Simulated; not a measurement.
Computed results, one entry a study.

```
! title: Molecular dynamics of Janus WSSe antidot lattice, bare edges, S on Se sites (39 atoms)
! method: Kohn-Sham DFT, PBE, PAW (set soft_2, large core), plane waves
! program: unnamed code
! settings of one run: cutoff 420 eV, 1×1×1 k-mesh, Gaussian occupations, smearing width 0.025 eV
! cost: 2 runs, 14 min in all on 4 threads of Arm Neoverse V1, shared host (the runs of this entry)
! notes: One k-point samples the zone, so gaps and level spacings can miss the band edges. The program’s warnings: datasets by core and xc potential rough in thin density. The main run has no spin polarisation, so moments on W can’t form in it, and no Hubbard term. Sampling is at Γ alone, for a cell whose shortest periodic width is 11 Å, which is coarse for a cell with partly filled levels. Spin–orbit coupling is left out, which matters for the levels of the heavy elements.
! mean temperature, second half: 610.9 K
! temperature swing, second half: 36.7 K
! slope of the conserved energy against time, by least squares: 0.2171 meV/atom/ps
! free energy per atom: -4407.1031 eV/atom
! r.m.s. force component: 0.9208 eV/Å
! wall time of the 2 DFT runs: 14 min
CELL_PARAMETERS angstrom
12.88000 0.00000 0.00000
0.00000 11.15441 0.00000
0.00000 0.00000 13.23000
ATOMIC_POSITIONS crystal
W 0.99944 0.16817 0.50922
S 0.12348 0.09303 0.63360
S 0.13308 0.09966 0.40682
W 0.15075 0.42429 0.51825
S 0.00632 0.33493 0.61357
Se 0.01847 0.33470 0.37245
W 0.00684 0.65047 0.50199
S 0.14617 0.57903 0.63916
Se 0.13885 0.57215 0.36460
W 0.13208 0.93426 0.50358
S 0.99635 0.82921 0.60472
Se 0.00430 0.84140 0.36450
W 0.25699 0.17281 0.53295
S 0.38468 0.08263 0.62944
S 0.37192 0.08179 0.41217
S 0.25910 0.34346 0.64994
S 0.29667 0.33969 0.43864
W 0.22367 0.69806 0.51119
W 0.37456 0.91344 0.51823
S 0.24761 0.85525 0.64373
S 0.25695 0.85003 0.40124
W 0.50851 0.14690 0.50511
S 0.63000 0.06421 0.63157
Se 0.61351 0.08461 0.36159
W 0.61853 0.90620 0.49107
S 0.50243 0.81008 0.61323
S 0.47528 0.81534 0.38152
W 0.73245 0.17447 0.51142
S 0.86616 0.07249 0.60707
Se 0.85855 0.10182 0.37762
W 0.86405 0.41076 0.50282
S 0.76412 0.32358 0.63420
Se 0.69542 0.37281 0.40219
W 0.77610 0.65977 0.48392
S 0.87744 0.57879 0.62311
Se 0.88977 0.56289 0.35687
W 0.86402 0.91157 0.49309
S 0.74550 0.81951 0.60858
Se 0.75003 0.81329 0.35237
```

[Logs are printed without paths, hosts, clocks, repeated set-up lines and the standing remarks that a program may print on its own settings, such as how far it seeks lower states.]

[Hosts, paths, dates, database ids (printed as entryN), source tags and the programs' standing remarks are cut or masked in the printed files.]
